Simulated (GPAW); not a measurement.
# H/Al(100): work function by functional and basis, part 3 of 3

Aim: the work function of both faces of H/Al(100), and its spread over functionals and bases.

GPAW 26.7.0; GPAW, PAW setups; slab in vacuum, relaxation (the session's first sound run).

So far, upper work function (eV): step 2 (relaxing the atoms, PBE, GPAW) 4.12; step 5 (OptPBE vdW: xc = "optPBE-vdW", GPAW, PAW setups, GPAW) 4.25; step 6 (self-consistent run: xc = "revPBE") 4.03; step 7 (self-consistent run: xc = "LDA") 4.31; step 8 (self-consistent run: xc = "vdW-DF2", GPAW, PAW setups, GPAW) 4.37.

### 9. Real-space grid: mode = "fd"

A real-space grid is a second complete basis, so it checks the plane-wave result.

run.py

```python
import json
import numpy as np
from ase import Atoms
from gpaw import GPAW

slab = Atoms(
    ['Al', 'Al', 'Al', 'Al', 'H'],
    positions=[
        [1.43189, 1.43189, 7.00000],
        [0.00000, 0.00000, 9.02500],
        [1.43189, 1.43189, 11.04676],
        [-0.00000, 0.00000, 13.05301],
        [1.43189, -0.00000, 14.13996]],
    cell=[[2.86378, 0.0, 0.0], [0.0, 2.86378, 0.0], [0.0, 0.0, 20.58499]],
    pbc=[True, True, False])

slab.calc = GPAW(mode='fd', h=0.18, xc='PBE', kpts={'size': (11, 11, 1), 'gamma': True},
                 occupations={'name': 'fermi-dirac', 'width': 0.1}, nbands='200%',
                 convergence={'density': 1e-05}, maxiter=200,
                 poissonsolver={'dipolelayer': 'xy'},
                 symmetry={'tolerance': 1e-3}, txt='slab.txt')
result = {}
energy = slab.get_potential_energy()
fermi = slab.calc.get_fermi_level()
v = slab.calc.get_electrostatic_potential().mean((0, 1)) - fermi
n = slab.calc.get_pseudo_density().mean((0, 1))
L = slab.cell[2, 2]
z = np.arange(len(v)) * L / len(v)
low, high = slab.positions[:, 2].min(), slab.positions[:, 2].max()
below, above = np.interp([low - 4.8, high + 4.8], z, v)
slopes = [np.interp(x, z, np.gradient(v, z)) for x in (low - 4.8, high + 4.8)]
eps = np.array([[slab.calc.get_eigenvalues(k, s) for k in range(len(slab.calc.get_ibz_k_points()))]
                for s in range(slab.calc.get_number_of_spins())]) - fermi
top, bottom = eps[eps < 0].max(), eps[eps > 0].min()
dipole = slab.get_dipole_moment()[2]
print(f'energy {energy:.4f} eV, Fermi level {fermi:.4f} eV, dipole {dipole:.5f} e A')
print(f'potential 4.8 A off the faces, from the Fermi level: lower {below:.4f} eV, upper {above:.4f} eV')
print(f'slope of the potential there: lower {slopes[0]:.5f}, upper {slopes[1]:.5f} eV/A')
print(f'nearest levels on the mesh: {top:.4f} and {bottom:.4f} eV')
print('magnetic moment', round(slab.get_magnetic_moment(), 3))
result.update(energy=energy, fermi=fermi, dipole=dipole, below=below, above=above, slopes=slopes, edges=[top, bottom],
              z=z.tolist(), v=v.tolist(), n=n.tolist(), positions=slab.positions.tolist(),
              forces=slab.get_forces(apply_constraint=False).tolist(), moments=slab.get_magnetic_moments().tolist())
json.dump(result, open('result.json', 'w'))
```

On the command line:

```
$ OMP_NUM_THREADS=1 OPENBLAS_NUM_THREADS=1 python run.py
```

Output:

```text
energy -17.3132 eV, Fermi level -4.1619 eV, dipole 0.00375 e A
potential 4.8 A off the faces, from the Fermi level: lower 4.2032 eV, upper 4.1205 eV
slope of the potential there: lower -0.00045, upper 0.00001 eV/A
nearest levels on the mesh: -0.0082 and 0.0042 eV
magnetic moment 0.0
```

Wall time 1.9 min (1 thread of Arm Neoverse V2, shared host); peak memory 0.5 GiB.

Numbers from this step:

```
dipole along the normal                    : 0.003753 e·Å
levels nearest the Fermi level on the mesh : -0.008212, 0.004165 eV from the Fermi level
upper work function                        : 4.120 eV
lower work function                        : 4.203 eV
```

The upper face's work function is 4.120 eV, against 4.120 eV in the first plane-wave PBE run at this geometry.

### 10. Atomic orbitals: mode = "lcao"

Atom-centred orbitals end a few angstrom from the surface, which tests how much the density's tail matters.

Changes to run.py since step 9:

```diff
@@ -16,4 +16,4 @@
 
-slab.calc = GPAW(mode='fd', h=0.18, xc='PBE', kpts={'size': (11, 11, 1), 'gamma': True},
-                 occupations={'name': 'fermi-dirac', 'width': 0.1}, nbands='200%',
+slab.calc = GPAW(mode='lcao', basis='dzp', h=0.18, xc='PBE', kpts={'size': (11, 11, 1), 'gamma': True},
+                 occupations={'name': 'fermi-dirac', 'width': 0.1}, nbands='120%',
                  convergence={'density': 1e-05}, maxiter=200,
```

Output:

```text
energy -16.9367 eV, Fermi level -4.1388 eV, dipole 0.00451 e A
potential 4.8 A off the faces, from the Fermi level: lower 4.1885 eV, upper 4.0890 eV
slope of the potential there: lower -0.00000, upper -0.00000 eV/A
nearest levels on the mesh: -0.0165 and 0.0066 eV
magnetic moment 0.0
```

It took 9.4 min on 1 thread; peak memory 0.29 GiB.

Numbers from this step:

| Item | Value |
| --- | --- |
| dipole along the normal | 0.004507 e·Å |
| levels nearest the Fermi level on the mesh | -0.01653, 0.006597 eV from the Fermi level |
| upper work function | 4.089 eV |
| lower work function | 4.189 eV |

The upper face's work function is 4.089 eV, against 4.120 eV in the first plane-wave PBE run at this geometry.

### 11. All levels side by side

Times are for 1 thread of Arm Neoverse V2, shared host. The runs compared:

```
no.         run  upper work function (eV)  lower work function (eV)     time  memory (GiB)
  1          pw                     4.120                     4.204     35 s          0.22
  2        RPBE                     4.029                     4.138     36 s          0.22
  3  optPBE vdW                     4.249                     4.314     48 s          0.35
  4      revPBE                     4.029                     4.140     36 s          0.22
  5         LDA                     4.313                     4.357     34 s          0.22
  6     vdW DF2                     4.370                     4.330     67 s          0.35
  7          fd                     4.120                     4.203  1.9 min           0.5
  8        lcao                     4.089                     4.189  9.4 min          0.29
```

### 12. Side by side

Results and costs are gathered.

This step: comparison of work functions, dipole and cost (GPAW 26.7.0).

Ladder, by row:

```
      step  code  work function, upper (eV)  work function, lower (eV)  dipole (e Å)  wall time (s)  peak memory (GiB)  threads
        pw  GPAW                       4.12                      4.204      0.003647          35.37               0.22        1
      RPBE  GPAW                      4.029                      4.138      0.004791          36.35               0.22        1
optPBE-vdW  GPAW                      4.249                      4.314      0.002788          48.22               0.35        1
    revPBE  GPAW                      4.029                       4.14       0.00487          36.27               0.22        1
       LDA  GPAW                      4.313                      4.357      0.001869          33.99               0.22        1
   vdW-DF2  GPAW                       4.37                       4.33     -0.001969          66.62               0.35        1
        fd  GPAW                       4.12                      4.203      0.003753          116.7                0.5        1
      lcao  GPAW                      4.089                      4.189      0.004507          562.3               0.29        1
```

### 13. Outcome

| Item | Value |
| --- | --- |
| work function, upper and lower face | 4.120 and 4.204 eV |
| dipole along the normal | 0.00365 e Å |

**Reading.** With plane waves and PBE the work function is 4.12 eV on the upper face and 4.20 eV on the lower. The two faces differ by 0.084 eV, the step that the slab's dipole makes (e p/(ε0 A) gives 0.080 eV), so the dipole layer is needed. Over the sound runs of the table the upper face's work function spans 4.029 (RPBE) to 4.370 eV (vdW-DF2). The cell of 8.20 Å² holds one H, started on one chosen site; other sites and coverages weren't tried. The in-plane lattice was kept as typed, which isn't the functional's own and leaves some strain; spin-orbit coupling and temperature are left out.

[Logs are printed without paths, hosts, clocks, repeated set-up lines and the standing remarks that a program may print on its own settings, such as how far it seeks lower states.]

[Hosts, paths, dates, database ids (printed as entryN), source tags and the programs' standing remarks are cut or masked in the printed files.]
